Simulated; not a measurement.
**Phonons of LiAl2 in the C11b ordering**

Question: is the lattice of LiAl2 in the C11b ordering stable, and if so, what are its coupling constant and resistivity?

Method: DFT PBE, scalar-relativistic, plane waves, PAW.

Most raw output is cut from this account.

The structure was built from a prototype and need not be the compound's stable phase.

### 1. Starting point

It takes space group I4/mmm (No. 139, tetragonal). Conventional cell: a = 3.311 Å, b = 3.311 Å, c = 9.934 Å, α = 90.00°, β = 90.00°, γ = 90.00°. Li has 8 Al at 2.87 Å nearest. Nearest to Al lie 4 Li at 2.87 Å and 4 Al at 2.87 Å. Farther neighbours are not listed.

### 2. Relaxing cell and atoms

Lattice constant and positions set the bands and the force constants, so the cell is relaxed first.

The input, input.yaml:

```yaml
crystal:
  lattice:
    - [3.31147, 0.0, 0.0]
    - [0.0, 3.31147, 0.0]
    - [1.65573, 1.65573, 4.9672]
  atoms:
    - { symbol: Li, position: [0.0, 0.0, 0.0] }
    - { symbol: Al, position: [0.66666667, 0.66666667, 0.66666667] }
    - { symbol: Al, position: [0.33333333, 0.33333333, 0.33333333] }
kpoints:
  mp_grid: { grid: [10, 10, 10] }
hamiltonian:
  xc: pbe
scf:
  occupations: { method: gaussian, width: 0.1 }
output:
  forces: true
  stress: true
  eigenvalues: true
  write_density: true
  write_potential: true
  elf: true
  volumetric_format: npy
relax:
  adjacent_minimum: "off"
  f_tol: 0.005
  max_steps: 80
  cell: { stress_tol: 0.05 }
```

Command:

```bash
dft run input.yaml --threads 4 --pin off --max-ram 8192MiB --backend cpu --events-out ev --progress --plain --runs-dir out
```

Run time: 7.9 s. Hardware: 4 threads of Intel Xeon Platinum 8488C (Sapphire Rapids), shared host; peak memory 0.44 GiB.

Step by step:

| step | energy less that of the first step (eV) | largest force component (eV/Å) | pressure (GPa) | volume (Å³) |
| --- | --- | --- | --- | --- |
| 1 | 0.0000 | 0.1642 | -3.95 | 54.47 |
| 2 | -0.0713 | 0.1013 | 0.94 | 48.35 |
| 3 | -0.0759 | 0.0039 | -0.06 | 49.17 |
| 4 | -0.0771 | 0.0259 | -0.03 | 49.13 |
| 5 | -0.0797 | 0.0534 | 0.10 | 49.30 |
| 6 | -0.0895 | 0.0811 | 0.27 | 49.67 |
| 7 | -0.0917 | 0.0011 | -0.04 | 49.72 |
| 8 | -0.0830 | 0.2272 | 0.70 | 48.93 |
| 9 | -0.0918 | 0.0080 | -0.02 | 49.74 |
| 10 | -0.0918 | 0.0003 | 0.00 | 49.70 |
| 11* | -0.0919 | 0.0002 | 0.00 | 49.70 |

Relaxation steps marked * repeat the geometry before them on a plane-wave basis chosen anew for their cell, so energy and pressure can jump there. Relaxation step 8 was tried and not accepted.

The run keeps the 16 symmetry operations that it works with, so distortions that break them were not tested.

```
     cell as run  before  after   change
           a (Å)   3.311  3.415   +3.1 %
           b (Å)   3.311  3.415   +3.1 %
           c (Å)   5.491  4.897  -10.8 %
           α (°)   72.45  69.59   -3.9 %
           β (°)   72.45  69.59   -3.9 %
volume (Å³/atom)   18.16  16.57   -8.8 %
```

The atoms that moved most (Å, as changes of fractional coordinates times the final cell):

| atom | dx | dy | dz | length |
| --- | --- | --- | --- | --- |
| Al2 | 0.000 | 0.000 | -0.014 | 0.014 |
| Al3 | 0.000 | 0.000 | 0.014 | 0.014 |

Final coordinates:

```cif
data_structure
_symmetry_space_group_name_H-M 'P 1'
_symmetry_Int_Tables_number 1
_cell_length_a 3.4155
_cell_length_b 3.4155
_cell_length_c 4.8974
_cell_angle_alpha 69.592
_cell_angle_beta 69.592
_cell_angle_gamma 90.000
_cell_volume 49.70
loop_
_atom_site_label
_atom_site_type_symbol
_atom_site_fract_x
_atom_site_fract_y
_atom_site_fract_z
_atom_site_occupancy
Li1 Li 0.00000 0.00000 0.00000 1
Al2 Al 0.66829 0.66829 0.66342 1
Al3 Al 0.33171 0.33171 0.33658 1
```

Numbers from this step:

```
pressure          : 0.004147 GPa
volume per atom   : 16.57 Å³
metallic on mesh  : yes
gap on the k-mesh : 0 eV
```

Electrostatic potential energy in the ac plane of the cell as run, not the conventional one, at fractional y = 0.332, with atoms of Al within 0.2 Å of it. With pseudopotentials it is smooth inside the atoms' cores, unlike the true potential.

Ten even steps from '0' (-13 eV) to '9' (7 eV), each cell a mean:
```
99999999999999
88999988889999
88999888888999
99999887778899
99999887667889
99999887667889
99999987667789
99999988777889
99999998888889
88888899888899
87656789999999
75312468999998
63000026899998
51012003789998
51035410489998
61046630279998
72036640158999
84014540158999
86301220158999
98620000258999
99863112478999
99986555689999
99998877889999
99999999999999
99999999999999
```
Columns run along a (3.4 Å; values clipped at the 3rd and 97th percentile), rows up along c (4.9 Å). Atoms in or near the plane, at fractional coordinates: Al at (0.33, 0.34).

ELF in the ac plane of the cell as run, not the conventional one, at fractional y = 0.332, with atoms of Al within 0.2 Å of it. It is the smooth field of the valence electrons, not physical close to the nuclei.

Ten even steps from '0' (0.02) to '9' (0.81), each cell a mean:
```
11246889887531
11246788887542
11235788887642
22235678887654
33345677777765
54455677777766
65556677777776
76667777767777
77777777666777
88888877666677
88888887665667
88777887655567
87533577755557
76200147765456
75101005765456
65104302665445
66204511566445
66401201466545
67630002576544
56775335776544
46788888887544
45689999987543
34578999987532
23468999987532
12357899987532
```
Columns run along a (3.4 Å), rows up along c (4.9 Å). Atoms in or near the plane, at fractional coordinates: Al at (0.33, 0.34).

Valence density in the ac plane of the cell as run, not the conventional one, at fractional y = 0.332, with atoms of Al within 0.2 Å of it. It is the smooth field of the valence electrons, not physical close to the nuclei.

Ten even steps from '_' (0.07 e/Å³) to '@' (0.22 e/Å³), each cell a mean:
```
____..::--++******++==::..__
______..--==++****++==--..__
____....--==++******++--::..
......::--==++******++==--::
::....::--==++********++--::
::::::::--==++********++==--
--------====++**********++==
++======++++**************++
****************************
##############************##
%%@@@@@@@@@@%%##****++****##
@@@@@@@@@@@@@@%%##**++++**##
@@@@%%****##@@@@##**++++**##
%%%%++--::--**@@%%**++==++##
%%##==..____--##%%**++==++**
####--______..++####++====++
**##==..______--**##++==--==
++##**::______--****++------
==**##++::..::==****++--::--
--++**##**++++**##**==--::::
::--++##%%%%%%%%%%**==::....
..::==**%%@@@@@@%%**==::....
__..::==**%%@@%%##**==::..__
____..--++**######++--::..__
____..::==++**##**++--::..__
```
Columns run along a (3.4 Å), rows up along c (4.9 Å). Atoms in or near the plane, at fractional coordinates: Al at (0.33, 0.34).

The largest force is now 2.2e-4 eV/Å and the largest stress component 0.023 GPa.

### 3. Relaxation

The relaxation is repeated from the new cell as a check.

input.yaml, the sections that differ from step 2:

```yaml
crystal:
  lattice:
    - [3.4154622214, 0.0, 1.719e-06]
    - [0.0, 3.4154622214, 1.719e-06]
    - [1.7077289664, 1.7077289664, 4.2605270008]
  atoms:
    - { symbol: Li, position: [0.0, 0.0, 0.0] }
    - { symbol: Al, position: [0.6682900863, 0.6682900863, 0.6634198274] }
    - { symbol: Al, position: [0.3317099137, 0.3317099137, 0.3365801726] }
# kpoints, hamiltonian, scf, output, relax: as in step 2
```

Run time: 1.4 s. Hardware: 4 threads; peak memory 0.44 GiB; 4.8 s of CPU time.

Little changed from the start: no atom moved by 0.005 Å and no cell edge by 0.1 %.

This step gave:

```yaml
pressure: 0.004148 GPa
```

ELF in the ac plane of the cell as run, not the conventional one, at fractional y = 0.000, with atoms of Li within 0.2 Å of it. It is the smooth field of the valence electrons, not physical close to the nuclei.

Ten even steps from '0' (0.01) to '9' (1.00), each cell a mean:
```
99500122220038
88300123221004
12000233332100
00001233333210
10012344444332
32234444444444
54445555555555
55555555555555
66666666655666
66666666665666
66666666666666
66666667666667
76666667666666
66666666666666
66665666666666
66665566666666
55555555555555
55555555555444
34444444443322
12344444432100
00133333321000
10012333210012
73001222210048
97201222210169
99400122210059
```
Columns run along a (3.4 Å), rows up along c (4.9 Å). Atoms in or near the plane, at fractional coordinates: Li at (0.00, 0.00).

Valence density in the ac plane of the cell as run, not the conventional one, at fractional y = 0.000, with atoms of Li within 0.2 Å of it. It is the smooth field of the valence electrons, not physical close to the nuclei.

Values in e/Å³, 20 rows by 14 columns, each cell a mean:
```
6.0 4.5 1.4 0.2 0.1 0.1 0.1 0.1 0.1 0.1 0.1 0.1 0.6 3.0
1.8 1.7 0.7 0.1 0.1 0.1 0.1 0.1 0.1 0.1 0.1 0.1 0.1 0.6
0.2 0.3 0.2 0.1 0.1 0.1 0.1 0.1 0.1 0.1 0.1 0.1 0.1 0.1
0.1 0.1 0.1 0.1 0.1 0.1 0.1 0.1 0.1 0.1 0.1 0.1 0.1 0.1
0.1 0.1 0.1 0.1 0.1 0.1 0.1 0.1 0.1 0.1 0.1 0.1 0.1 0.1
0.1 0.1 0.1 0.1 0.1 0.1 0.1 0.2 0.2 0.2 0.2 0.2 0.1 0.1
0.2 0.2 0.2 0.2 0.2 0.2 0.2 0.2 0.2 0.2 0.2 0.2 0.2 0.2
0.2 0.2 0.2 0.2 0.2 0.2 0.2 0.2 0.2 0.2 0.2 0.2 0.2 0.2
0.2 0.2 0.2 0.2 0.2 0.2 0.2 0.2 0.2 0.2 0.2 0.2 0.2 0.2
0.2 0.2 0.2 0.2 0.2 0.2 0.2 0.2 0.2 0.2 0.2 0.2 0.2 0.2
0.2 0.2 0.2 0.2 0.2 0.2 0.2 0.2 0.2 0.2 0.2 0.2 0.2 0.2
0.2 0.2 0.2 0.2 0.2 0.2 0.2 0.2 0.2 0.2 0.2 0.2 0.2 0.2
0.2 0.2 0.2 0.2 0.2 0.2 0.2 0.2 0.2 0.2 0.2 0.2 0.2 0.2
0.1 0.1 0.2 0.2 0.2 0.2 0.2 0.2 0.1 0.1 0.1 0.1 0.1 0.1
0.1 0.1 0.1 0.1 0.1 0.1 0.1 0.1 0.1 0.1 0.1 0.1 0.1 0.1
0.1 0.1 0.1 0.1 0.1 0.1 0.1 0.1 0.1 0.1 0.1 0.1 0.1 0.1
0.1 0.1 0.1 0.1 0.1 0.1 0.1 0.1 0.1 0.1 0.1 0.1 0.2 0.2
1.1 0.4 0.1 0.1 0.1 0.1 0.1 0.1 0.1 0.1 0.1 0.2 0.7 1.4
4.7 2.0 0.4 0.1 0.1 0.1 0.1 0.1 0.1 0.1 0.1 0.3 1.7 4.5
8.4 4.7 1.1 0.1 0.1 0.1 0.1 0.1 0.1 0.1 0.1 0.2 1.9 6.1
```
Columns run along a (3.4 Å), rows up along c (4.9 Å). Atoms in or near the plane, at fractional coordinates: Li at (0.00, 0.00).

Electrostatic potential energy in the ac plane of the cell as run, not the conventional one, at fractional y = 0.000, with atoms of Li within 0.2 Å of it. With pseudopotentials it is smooth inside the atoms' cores, unlike the true potential.

Ten even steps from '0' (-22 eV) to '9' (8 eV), each cell a mean:
```
00168999999730
00268999999862
33478999999986
77789999999998
88889999999999
99999999999999
99999999888999
99999998888899
99999998877889
99999998877788
88888888877788
88888888877788
88877888888888
88877788888888
98877788999999
99887788999999
99988888999999
99998889999999
99999999999999
89999999999888
78999999998876
46899999998643
03689999998520
00489999998510
00279999998610
```
Columns run along a (3.4 Å; values clipped at the 3rd and 97th percentile), rows up along c (4.9 Å). Atoms in or near the plane, at fractional coordinates: Li at (0.00, 0.00).

The largest force is now 2.2e-4 eV/Å and the largest stress component 0.023 GPa.

### 4. Relaxing tightly for phonons

Phonons are second derivatives about the minimum, so the remaining forces must be small: the thresholds are tightened.

input.yaml, the sections that differ from step 3:

```yaml
kpoints:
  mp_grid: { grid: [8, 8, 8] }
scf:
  occupations: { method: methfessel_paxton, width: 0.2 }
output:
  forces: true
  stress: true
  eigenvalues: true
relax:
  adjacent_minimum: "off"
  f_tol: 0.001
  max_steps: 60
  cell: { stress_tol: 0.01 }
# crystal, hamiltonian: as in step 3
```

Wall time 3.9 s (4 threads); peak memory 0.41 GiB.

Relaxation path:

```
step  energy less that of the first step (eV)  largest force component (eV/Å)  pressure (GPa)  volume (Å³)
   1                                   0.0000                          0.0773            0.13        49.70
   2                                  -0.0073                          0.0331            0.04        49.61
   3                                  -0.0186                          0.0595           -0.12        49.61
   4                                  -0.0233                          0.1136           -0.10        49.46
   5                                  -0.0251                          0.0028            0.00        49.57
   6                                  -0.0251                          0.0000            0.00        49.57
   7                                  -0.0258                          0.0011            0.01        49.57
   8                                  -0.0258                          0.0001            0.00        49.58
   9                                  -0.0258                          0.0002            0.00        49.58
```

The log counts 2 steps on a newly chosen plane-wave basis, not all of them marked here; energy and pressure can jump at such steps.

```
conventional cell, symmetrised  before  after  change
                         a (Å)   3.415  3.298  -3.4 %
                         b (Å)   3.415  3.298  -3.4 %
                         c (Å)   8.521  9.115  +7.0 %
              volume (Å³/atom)   16.57  16.53  -0.3 %
```

The atoms that moved most (Å, as changes of fractional coordinates times the final cell):

| atom | dx | dy | dz | length |
| --- | --- | --- | --- | --- |
| Al2 | 0.000 | 0.000 | 0.013 | 0.013 |
| Al3 | 0.000 | 0.000 | -0.013 | 0.013 |

The relaxed structure:

```
Li Al
1.0
     3.29809    0.00000    0.00000
     0.00000    3.29809    0.00000
     1.64904    1.64904    4.55768
Li Al
1 2
Direct
  0.00000 0.00000 0.00000
  0.66683 0.66683 0.66634
  0.33317 0.33317 0.33366
```

This step gave:

```yaml
pressure: 7.98e-5 GPa
volume_per_atom: 16.53 Å³
```

The largest force is now 1.6e-4 eV/Å and the largest stress component 1.4e-4 GPa, small enough for phonons.

### 5. Phonons: q 2×2×2, k 6×6×6

Before any scattering is computed, the phonons show whether the structure is a minimum.

The input, input.yaml:

```yaml
crystal:
  lattice:
    - [3.2980887102, 0.0, 1.6599e-06]
    - [0.0, 3.2980887102, 1.6599e-06]
    - [1.6490420612, 1.6490420612, 4.5576791181]
  atoms:
    - { symbol: Li, position: [0.0, 0.0, 0.0] }
    - { symbol: Al, position: [0.6668285048, 0.6668285048, 0.6663429903] }
    - { symbol: Al, position: [0.3331714952, 0.3331714952, 0.3336570097] }
kpoints:
  mp_grid: { grid: [6, 6, 6] }
hamiltonian:
  xc: pbe
scf:
  occupations: { method: methfessel_paxton, width: 0.2 }
output:
  eigenvalues: true
phonons:
  method: dfpt
  qmesh: [2, 2, 2]
  temperatures: { t_max: 1000, t_step: 50 }
  qpath:
    path:
      - [[0.0, 0.0, 0.0], [0.5, 0.5, 0.5], [0.5, 0.5, 0.75], [0.5, 0.0, 0.5], [0.0, 0.0, 0.0], [0.0, 0.0, 0.5], [0.4345443, 0.0, 0.71727215]]
      - [[0.5654557, 0.0, 0.28272785], [0.0, 0.0, 0.0]]
      - [[0.5, 0.5, 0.5], [0.5654557, 0.4345443, 0.5]]
      - [[0.4345443, 0.4345443, 0.9345443], [0.0, 0.0, 0.5]]
    npoints: 10
```

Elapsed: 12 s, on 4 threads; peak memory 0.55 GiB; 41 s of CPU time.

This step gave:

```
share of imaginary modes in the plain interpolation between solved wavevectors : 0.1036
highest frequency, solved or plainly interpolated                              : 381.8 cm⁻¹
```

Solved on the 2×2×2 mesh alone; all other wavevectors are interpolated. Phonon branches along the path, in cm⁻¹:

```
     point  branch 1  branch 2  branch 3  branch 4  branch 5  branch 6  branch 7  branch 8  branch 9
         Γ         0         0         0       226       226       231       336       336       372
   halfway       -84        83       130       176       227       240       340       347       366
         X      -110       -86       173       195       203       239       340       346       350
   halfway      -108       -93       185       195       203       230       342       346       349
         P      -102      -102       195       203       209       209       346       346       346
   halfway       -46       -42       132       186       230       240       342       345       361
         N       -71        68       186       200       201       230       340       340       382
   halfway        40        92       116       184       216       220       340       352       374
         Γ         0         0         0       226       226       231       336       336       372
   halfway        68        82        82       209       209       211       345       345       365
         M       118       133       133       177       180       180       353       353       359
   halfway       -31        54       154       193       222       226       348       350       354
         S       -71        16       192       195       217       229       340       357       361
jump to S0       -71        16       192       195       217       229       340       357       361
   halfway        64        90       122       189       196       221       339       357       375
         Γ         0         0         0       226       226       231       336       336       372
 jump to X      -110       -86       173       195       203       239       340       346       350
   halfway      -106       -84       174       193       201       239       341       346       350
         R       -96       -77       176       187       196       240       343       348       350
 jump to G       -96       -77       176       187       196       240       343       348       350
   halfway        42       105       108       188       205       241       348       353       353
         M       118       133       133       177       180       180       353       353       359
```

(Part 1 of 2 ends here.)

[Logs are printed without paths, hosts, clocks, repeated set-up lines and the standing remarks that a program may print on its own settings, such as how far it seeks lower states.]

[Hosts, paths, dates, database ids (printed as entryN), source tags and the programs' standing remarks are cut or masked in the printed files.]
